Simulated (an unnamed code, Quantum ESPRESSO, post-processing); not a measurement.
# 1T-MgF2, 1 layer in a field-effect set-up, part 5 of 8

Aim: where the induced charge goes and how the bands change when 1T-MgF2, 1 layer is doped by a gate.

Quantum ESPRESSO 7.5; plane-wave DFT, LDA, GBRV ultrasoft pseudopotentials; geometry by the unnamed code with PAW datasets.

So far. Step 7 (Ground state: charge 0.0166 e against a gate): The run needed 11 iterations to bring the estimated error under 1e-07 Ry. Step 8 (Valence density): The density integrates to 23.983 electrons, as the 23.98 of the input ask.

### Step 11. Self-consistent run: charge 0.0499 e against a gate

Input file g2.in:

```
&control
  prefix = 'g2'
  outdir = './out'
  pseudo_dir = './pseudo'
  calculation = 'scf'
  tprnfor = .true.
  tefield = .true.
  dipfield = .true.
  gate = .true.
/
&system
  ibrav = 0
  nat = 3
  ntyp = 2
  ecutwfc = 40
  ecutrho = 200
  occupations = 'smearing'
  smearing = 'fd'
  degauss = 0.004
  edir = 3
  emaxpos = 0.231812
  eopreg = 0.01
  eamp = 0.0
  zgate = 0.243812
  block = .true.
  block_1 = 0.159739
  block_2 = 0.327885
  block_height = 2.0
  tot_charge = 0.0499
  nbnd = 18
/
&electrons
  conv_thr = 1e-07
  mixing_beta = 0.4
  electron_maxstep = 120
  mixing_mode = 'local-TF'
  startingpot = 'file'
/
ATOMIC_SPECIES
  F   18.9984  f_lda_v1.4.uspp.F.UPF
  Mg  24.3050  mg_lda_v1.4.uspp.F.UPF
CELL_PARAMETERS angstrom
  3.10897966764449 0.00000000000000 -0.00000000000000
  -1.55448983382225 2.69245537202943 0.00000000000000
  -0.00000000000000 0.00000000000000 23.78885438200000
ATOMIC_POSITIONS crystal
  F   0.666666666667 0.333333333333 0.460363033440
  Mg  -0.000000000000 0.000000000000 0.499999999119
  F   0.333333333333 0.666666666667 0.539636967441
K_POINTS automatic
  12 12 1 0 0 0
```

Command:

```sh
$ cp -r out/g1.save out/g2.save
$ OMP_NUM_THREADS=1 mpirun -n 4 pw.x -nk 4 -in g2.in > g2.out
```

Output:

```text
[banner, memory and clock lines left out]
Program PWSCF v.7.5 starts
[...]
Message from routine setup:
[...]
number of electrons       =        23.95
     number of Kohn-Sham states=           18
     kinetic-energy cutoff     =      40.0000  Ry
     charge density cutoff     =     200.0000  Ry
[...]
number of k points=    19  Fermi-Dirac smearing, width (Ry)=  0.0040
[...]
Dense  grid:    64085 G-vectors     FFT dimensions: (  27,  27, 216)
[...]
The initial density is read from file :
[...]
negative rho (up, down):  3.090E-04 0.000E+00
[...]
Starting wfcs are   13 randomized atomic wfcs +    5 random wfcs
[...]
negative rho (up, down):  2.117E-04 0.000E+00
[...]
estimated scf accuracy    <       0.00257703 Ry
[...]
negative rho (up, down):  2.874E-04 0.000E+00
[...]
estimated scf accuracy    <       0.00157504 Ry
[...]
negative rho (up, down):  5.427E-04 0.000E+00
[...]
estimated scf accuracy    <       0.00056702 Ry
[...]
negative rho (up, down):  5.485E-04 0.000E+00
[...]
estimated scf accuracy    <       0.00012521 Ry
[...]
negative rho (up, down):  4.122E-04 0.000E+00
[...]
estimated scf accuracy    <       0.00004288 Ry
[...]
negative rho (up, down):  1.622E-04 0.000E+00
[...]
estimated scf accuracy    <       0.00002542 Ry
[...]
negative rho (up, down):  1.304E-04 0.000E+00
[...]
estimated scf accuracy    <       0.00001664 Ry
[...]
negative rho (up, down):  3.225E-04 0.000E+00
[...]
estimated scf accuracy    <       0.00000881 Ry
[...]
negative rho (up, down):  3.276E-04 0.000E+00
[...]
estimated scf accuracy    <       0.00000771 Ry
[...]
negative rho (up, down):  3.003E-04 0.000E+00
[...]
estimated scf accuracy    <       0.00000091 Ry
[...]
negative rho (up, down):  2.725E-04 0.000E+00
[...]
estimated scf accuracy    <       0.00000051 Ry
[...]
negative rho (up, down):  2.888E-04 0.000E+00
[...]
Total length         44.5049 bohr
[...]
estimated scf accuracy    <       0.00000016 Ry
[...]
negative rho (up, down):  3.080E-04 0.000E+00
[...]
Computed dipole along edir(3) :
[...]
Dipole                0.4711 Ry au,          1.1975 Debye
        Dipole field          0.0044 Ry au,
        Potential amp.       -0.3921 Ry
        Total length         44.5049 bohr
[...]
the Fermi energy is    -8.4612 ev
!    total energy              =    -218.79124724 Ry
     estimated scf accuracy    <       0.00000005 Ry
     smearing contrib. (-TS)   =      -0.00084370 Ry
     internal energy E=F+TS    =    -218.79040354 Ry
[...]
one-electron contribution =   -1537.28826095 Ry
     hartree contribution      =     766.09608866 Ry
     xc contribution           =     -34.87550899 Ry
     ewald contribution        =     582.97537518 Ry
     electric field correction =       0.00207554 Ry
     gate field correction     =       4.29982703 Ry
     convergence has been achieved in  13 iterations
[...]
Total force =     0.038387     Total SCF correction =     0.001060
[...]
```

Numbers from this step:

```
Fermi energy : -8.461 eV
```

### Step 12. Valence density

Input file g2.rho.in:

```
&inputpp
  prefix = 'g2'
  outdir = './out'
  filplot = 'g2.rho.dat'
  plot_num = 0
/
```

Command:

```sh
$ OMP_NUM_THREADS=1 mpirun -n 4 pp.x -in g2.rho.in > g2.rho.out
```

Read from the output:

- electrons by integration: 23.95 e

### Step 13. Potential by pp.x

The vacuum level is read from the electrostatic potential (plot_num = 11), averaged over planes.

Input file g2.pot.in:

```
&inputpp
  prefix = 'g2'
  outdir = './out'
  filplot = 'g2.pot.dat'
  plot_num = 11
/
```

Command:

```sh
$ OMP_NUM_THREADS=1 mpirun -n 4 pp.x -in g2.pot.in > g2.pot.out
```

### Step 14. Bands along a path: charge 0.0499 e against a gate

Input file g2.bands.in:

```
&control
  prefix = 'g2.bands'
  outdir = './out'
  pseudo_dir = './pseudo'
  calculation = 'bands'
  tefield = .true.
  dipfield = .true.
  gate = .true.
/
&system
  ibrav = 0
  nat = 3
  ntyp = 2
  ecutwfc = 40
  ecutrho = 200
  occupations = 'smearing'
  smearing = 'fd'
  degauss = 0.004
  edir = 3
  emaxpos = 0.231812
  eopreg = 0.01
  eamp = 0.0
  zgate = 0.243812
  block = .true.
  block_1 = 0.159739
  block_2 = 0.327885
  block_height = 2.0
  tot_charge = 0.0499
  nbnd = 18
/
&electrons
  conv_thr = 1e-07
  mixing_beta = 0.4
  electron_maxstep = 120
  mixing_mode = 'local-TF'
/
ATOMIC_SPECIES
  F   18.9984  f_lda_v1.4.uspp.F.UPF
  Mg  24.3050  mg_lda_v1.4.uspp.F.UPF
CELL_PARAMETERS angstrom
  3.10897966764449 0.00000000000000 -0.00000000000000
  -1.55448983382225 2.69245537202943 0.00000000000000
  -0.00000000000000 0.00000000000000 23.78885438200000
ATOMIC_POSITIONS crystal
  F   0.666666666667 0.333333333333 0.460363033440
  Mg  -0.000000000000 0.000000000000 0.499999999119
  F   0.333333333333 0.666666666667 0.539636967441
K_POINTS crystal_b
4
  0.0000000000 0.0000000000 0.0000000000 14
  0.5000000000 0.0000000000 0.0000000000 14
  0.3333333333 0.3333333333 0.0000000000 14
  0.0000000000 0.0000000000 0.0000000000 1
```

Command:

```sh
$ cp -r out/g2.save out/g2.bands.save
$ cp out/g2.xml out/g2.bands.xml
$ OMP_NUM_THREADS=1 mpirun -n 4 pw.x -nk 4 -in g2.bands.in > g2.bands.out
```

Output:

```text
[banner, memory and clock lines left out]
Program PWSCF v.7.5 starts
[citation notice left out]

[...]
Message from routine setup:
[...]
bravais-lattice index     =            0
     lattice parameter (alat)  =       5.8751  a.u.
     unit-cell volume          =    1343.8058 (a.u.)^3
     number of atoms/cell      =            3
     number of atomic types    =            2
     number of electrons       =        23.95
     number of Kohn-Sham states=           18
     kinetic-energy cutoff     =      40.0000  Ry
     charge density cutoff     =     200.0000  Ry
     Exchange-correlation=  SLA  PZ   NOGX NOGC
                           (   1   1   0   0   0   0   0)

[...]
PseudoPot. # 1 for F  read from file:
     ./pseudo/f_lda_v1.4.uspp.F.UPF
     Pseudo is Ultrasoft, Zval =  7.0
     Generated by new atomic code, or converted to UPF format
     Using radial grid of  799 points,  4 beta functions with:
                l(1) =   0
                l(2) =   0
                l(3) =   1
                l(4) =   1
     Q(r) pseudized with  8 coefficients,  rinner =    0.950   0.950   0.950

     PseudoPot. # 2 for Mg read from file:
     ./pseudo/mg_lda_v1.4.uspp.F.UPF
     Pseudo is Ultrasoft, Zval = 10.0
     Generated by new atomic code, or converted to UPF format
     Using radial grid of  821 points,  7 beta functions with:
                l(1) =   0
                l(2) =   0
                l(3) =   0
                l(4) =   1
                l(5) =   1
                l(6) =   2
                l(7) =   2
     Q(r) pseudized with  8 coefficients,  rinner =    1.200   1.200   1.200
                                                       1.200   1.200

     atomic species   valence    mass     pseudopotential
     F                 7.00    18.99840     F ( 1.00)
     Mg               10.00    24.30500     Mg( 1.00)

      6 Sym. Ops. (no inversion) found

                                    s                        frac. trans.

      isym =  1     identity

 cryst.   s( 1) = (     1          0          0      )
                  (     0          1          0      )
                  (     0          0          1      )

 cart.    s( 1) = (  1.0000000 -0.0000000  0.0000000 )
                  (  0.0000000  1.0000000  0.0000000 )
                  (  0.0000000  0.0000000  1.0000000 )

      isym =  2     120 deg rotation - cryst. axis [0,0,1]

 cryst.   s( 2) = (     0          1          0      )
                  (    -1         -1          0      )
                  (     0          0          1      )

 cart.    s( 2) = ( -0.5000000 -0.8660254  0.0000000 )
                  (  0.8660254 -0.5000000  0.0000000 )
                  (  0.0000000  0.0000000  1.0000000 )

      isym =  3     120 deg rotation - cryst. axis [0,0,-1]

 cryst.   s( 3) = (    -1         -1          0      )
                  (     1          0          0      )
                  (     0          0          1      )

 cart.    s( 3) = ( -0.5000000  0.8660254  0.0000000 )
                  ( -0.8660254 -0.5000000  0.0000000 )
                  (  0.0000000  0.0000000  1.0000000 )

      isym =  4     inv. 180 deg rotation - cart. axis [1,0,0]

 cryst.   s( 4) = (    -1          0          0      )
                  (     1          1          0      )
                  (     0          0          1      )

 cart.    s( 4) = ( -1.0000000 -0.0000000  0.0000000 )
                  (  0.0000000  1.0000000  0.0000000 )
                  (  0.0000000  0.0000000  1.0000000 )

      isym =  5     inv. 180 deg rotation - cryst. axis [0,1,0]

 cryst.   s( 5) = (     1          1          0      )
                  (     0         -1          0      )
                  (     0          0          1      )

 cart.    s( 5) = (  0.5000000  0.8660254  0.0000000 )
                  (  0.8660254 -0.5000000  0.0000000 )
                  (  0.0000000  0.0000000  1.0000000 )

      isym =  6     inv. 180 deg rotation - cryst. axis [1,1,0]

 cryst.   s( 6) = (     0         -1          0      )
                  (    -1          0          0      )
                  (     0          0          1      )

 cart.    s( 6) = (  0.5000000 -0.8660254  0.0000000 )
                  ( -0.8660254 -0.5000000  0.0000000 )
                  (  0.0000000  0.0000000  1.0000000 )

[...]
number of k points=    43  Fermi-Dirac smearing, width (Ry)=  0.0040
[...]
Dense  grid:    64085 G-vectors     FFT dimensions: (  27,  27, 216)

     Smooth grid:    45907 G-vectors     FFT dimensions: (  24,  24, 192)

     Adding charged plate to compensate the charge of the system - add_gatefield
     see PRB 89, 245406 (2014), works only for 2D systems perpendicular to z
                                i.e. 3rd lattice vector is (0,0,c)

        prefactor of the potential in [Ha a.u.]:     0.010489
               position of the gate within cell:     0.24381
         ion-gate + gate-gate contribution to the total energy:     4.299827
                         gate-gate contribution:     0.003921

        Adding potential to prevent charge spilling into region of the gate
        Potential is linearly increased and decreased within the first/last eopreg of block_size
        block_size =  0.16815 in units of unit cell length
        block_height =  2.00000 in Ry

     The potential is recalculated from file :
     ./out/g2.bands.save/charge-density

     negative rho (up, down):  3.080E-04 0.000E+00

     Adding external electric field

     Computed dipole along edir(3) :
        Elec. dipole         -2.3833 Ry au,         -6.0578 Debye
        Ion. dipole          -2.3789 Ry au,         -6.0466 Debye
        Dipole                0.4711 Ry au,          1.1975 Debye
        Dipole field          0.0044 Ry au,

        Potential amp.       -0.3921 Ry
        Total length         44.5049 bohr

     Starting wfcs are   13 randomized atomic wfcs +    5 random wfcs

     Band Structure Calculation
     Davidson diagonalization with overlap

     Computing kpt #:     1  of    11 on this pool

     Computing kpt #:     2  of    11 on this pool

     Computing kpt #:     3  of    11 on this pool

     Computing kpt #:     4  of    11 on this pool

     Computing kpt #:     5  of    11 on this pool

     Computing kpt #:     6  of    11 on this pool

     Computing kpt #:     7  of    11 on this pool

     Computing kpt #:     8  of    11 on this pool

     Computing kpt #:     9  of    11 on this pool

     Computing kpt #:    10  of    11 on this pool

     Computing kpt #:    11  of    11 on this pool

     ethr =  4.18E-10,  avg # of iterations = 54.5

     End of band structure calculation

          k = 0.0000 0.0000 0.0000 (  5689 PWs)   bands (ev):

   -78.5821 -46.0371 -46.0065 -46.0065 -28.4591 -27.5174 -10.6023  -9.7223
    -9.7223  -8.9816  -8.9816  -8.8363  -1.2176   0.8104   1.2043   1.7563
     2.5282   3.5680

          k = 0.0357 0.0206 0.0000 (  5681 PWs)   bands (ev):

   -78.5821 -46.0370 -46.0072 -46.0067 -28.4535 -27.5175 -10.6011  -9.7552
    -9.7270  -9.0029  -8.9840  -8.8186  -1.1734   0.8381   1.2311   1.7837
     2.5556   3.5942

[...]
```

This step gave:

| Property | Result |
| --- | --- |
| valence top, on the run's zero | -8.598 eV |
| conduction bottom, on the run's zero | -1.218 eV |
| gap by band count | 7.381 eV |

Band numbers count within the set of bands kept for display. Electronic bands along the path, in eV, zero at the Fermi level; # counts the bands kept:

```csv
point,#3,#4,#5,#6
Γ,-1.26,-0.52,-0.52,-0.38
halfway,-1.44,-0.97,-0.62,-0.15
M,-1.61,-0.73,-0.70,-0.38
halfway,-1.95,-0.99,-0.58,-0.32
K,-2.29,-1.20,-0.50,-0.32
halfway,-1.64,-0.88,-0.73,-0.14
Γ,-1.26,-0.52,-0.52,-0.38
```

The electronic bands as a text plot (rows in eV):

```
   -0.2 |     **********                      ***************
   -0.3 |*****          **********************               ****
   -0.4 |                               **
   -0.6 |***********             *******  *****         *********
   -0.7 |    *      *************              **** ****   **
   -0.8 |     ***       ***    **                  *    ***
   -0.9 |        *******         ***           **** ****
   -1.1 |                           **        *
   -1.2 |                             ********
   -1.3 |*******                                           ******
   -1.4 |  **   *****                                   ***  *
   -1.5 |    *       ********                         **   **
   -1.7 |     **             ***                    **
   -1.8 |       *               **               ***     **
   -1.9 |        **               **           **       *
   -2.0 |          *                *         *       **
   -2.2 |********   *                *      **      **  *********
   -2.3 |        **  ***              ******     ***  **
   -2.4 |          *    *************************   **
   -2.5 |           *                              *
   -2.6 |            **                *****   ****
   -2.8 |              *              *     ***
   -2.9 |               **         ***
   -3.0 |                 *********
         Γ                   M           K                      Γ
```

### Step 15. Induced charge

The planar mean oscillates, so the rows of the table below give means over windows of 1 Å about each position, cut where the curve ends. Its maxima inside the range that stand out by 2 % of the span (Å: e/Å³): 10.9: 3.7e-4, 11.8: -1.1e-4, 12.8: 3.2e-4. Its minima: 10.5: -0.00444, 11.2: -0.00218, 12.4: -0.00115, 13.1: -0.00106.

The planar mean by z; means over each step:

```csv
z (Å),planar mean (e/Å³)
6,-3.0e-8
7,-9.2e-7
8,-1.8e-5
9,-3.2e-4
10,-0.00279
11,-0.00163
12,-5.7e-4
13,-5.2e-4
14,-1.2e-4
15,-1.5e-6
16,6.6e-8
```

Table of running integral, electrons below z by z:

```csv
z (Å),"running integral, electrons below z (e/Å²)"
7,-2.0e-7
8,-5.1e-6
9,-9.4e-5
10,-0.00135
11,-0.00407
12,-0.00492
13,-0.00549
14,-0.00595
15,-0.00596
16,-0.00596
17,-0.00596
18,-0.00596
19,-0.00596
20,-0.00596
21,-0.00596
22,-0.00596
23,-0.00596
```

### Step 16. Self-consistent run: charge 0.0999 e against a gate

g3.in, as its differences from the input of step 11:

```diff
@@ -1,3 +1,3 @@
 &control
-  prefix = 'g2'
+  prefix = 'g3'
   outdir = './out'
@@ -28,3 +28,3 @@
   block_height = 2.0
-  tot_charge = 0.0499
+  tot_charge = 0.0999
   nbnd = 18
```

Command:

```sh
$ cp -r out/g2.save out/g3.save
$ OMP_NUM_THREADS=1 mpirun -n 4 pw.x -nk 4 -in g3.in > g3.out
```

Output:

```text
[banner, memory and clock lines left out]
Program PWSCF v.7.5 starts
[...]
Message from routine setup:
[...]
number of electrons       =        23.90
     number of Kohn-Sham states=           18
     kinetic-energy cutoff     =      40.0000  Ry
     charge density cutoff     =     200.0000  Ry
[...]
number of k points=    19  Fermi-Dirac smearing, width (Ry)=  0.0040
[...]
Dense  grid:    64085 G-vectors     FFT dimensions: (  27,  27, 216)
[...]
The initial density is read from file :
[...]
negative rho (up, down):  3.074E-04 0.000E+00
[...]
Starting wfcs are   13 randomized atomic wfcs +    5 random wfcs
[...]
negative rho (up, down):  2.482E-04 0.000E+00
[...]
estimated scf accuracy    <       0.00797901 Ry
[...]
negative rho (up, down):  5.040E-04 0.000E+00
[...]
estimated scf accuracy    <       0.00455517 Ry
[...]
negative rho (up, down):  1.230E-03 0.000E+00
[...]
estimated scf accuracy    <       0.00169682 Ry
[...]
negative rho (up, down):  1.429E-03 0.000E+00
[...]
estimated scf accuracy    <       0.00035010 Ry
[...]
negative rho (up, down):  1.017E-03 0.000E+00
[...]
estimated scf accuracy    <       0.00023179 Ry
[...]
negative rho (up, down):  4.559E-04 0.000E+00
[...]
estimated scf accuracy    <       0.00006623 Ry
[...]
negative rho (up, down):  2.590E-04 0.000E+00
[...]
estimated scf accuracy    <       0.00004866 Ry
[...]
negative rho (up, down):  2.260E-04 0.000E+00
[...]
estimated scf accuracy    <       0.00002942 Ry
[...]
negative rho (up, down):  3.044E-04 0.000E+00
[...]
estimated scf accuracy    <       0.00001077 Ry
[...]
negative rho (up, down):  3.479E-04 0.000E+00
[...]
estimated scf accuracy    <       0.00000641 Ry
[...]
negative rho (up, down):  2.575E-04 0.000E+00
[...]
estimated scf accuracy    <       0.00000186 Ry
[...]
negative rho (up, down):  2.571E-04 0.000E+00
[...]
estimated scf accuracy    <       0.00000042 Ry
[...]
negative rho (up, down):  2.738E-04 0.000E+00
[...]
Total length         44.5049 bohr
[...]
estimated scf accuracy    <       0.00000016 Ry
[...]
negative rho (up, down):  3.055E-04 0.000E+00
[...]
Computed dipole along edir(3) :
[...]
Dipole                0.9365 Ry au,          2.3805 Debye
        Dipole field          0.0088 Ry au,
        Potential amp.       -0.7795 Ry
        Total length         44.5049 bohr
[...]
the Fermi energy is    -8.9419 ev
!    total energy              =    -214.93463727 Ry
     estimated scf accuracy    <       0.00000007 Ry
     smearing contrib. (-TS)   =      -0.00144833 Ry
     internal energy E=F+TS    =    -214.93318893 Ry
[...]
one-electron contribution =   -1535.25754354 Ry
     hartree contribution      =     763.54797033 Ry
     xc contribution           =     -34.83119675 Ry
     ewald contribution        =     582.97537518 Ry
     electric field correction =       0.00820224 Ry
     gate field correction     =       8.62400361 Ry
     convergence has been achieved in  14 iterations
[...]
Total force =     0.050111     Total SCF correction =     0.001596
[...]
```

This step gave:

- Fermi energy: -8.942 eV

### Step 17. Density by pp.x

Input file g3.rho.in:

```
&inputpp
  prefix = 'g3'
  outdir = './out'
  filplot = 'g3.rho.dat'
  plot_num = 0
/
```

Command:

```sh
$ OMP_NUM_THREADS=1 mpirun -n 4 pp.x -in g3.rho.in > g3.rho.out
```

Read from the output:

- electrons by integration: 23.90 e

(Part 5 of 8 ends here.)

[Logs are printed without paths, hosts, clocks, repeated set-up lines and the standing remarks that a program may print on its own settings, such as how far it seeks lower states.]

[Hosts, paths, dates, database ids (printed as entryN), source tags and the programs' standing remarks are cut or masked in the printed files.]

[Maps of the electrostatic potential energy from the unnamed code leave out the sawtooth potential of an applied field or a dipole correction, so their vacuum need not be flat; planar profiles and work functions include it.]
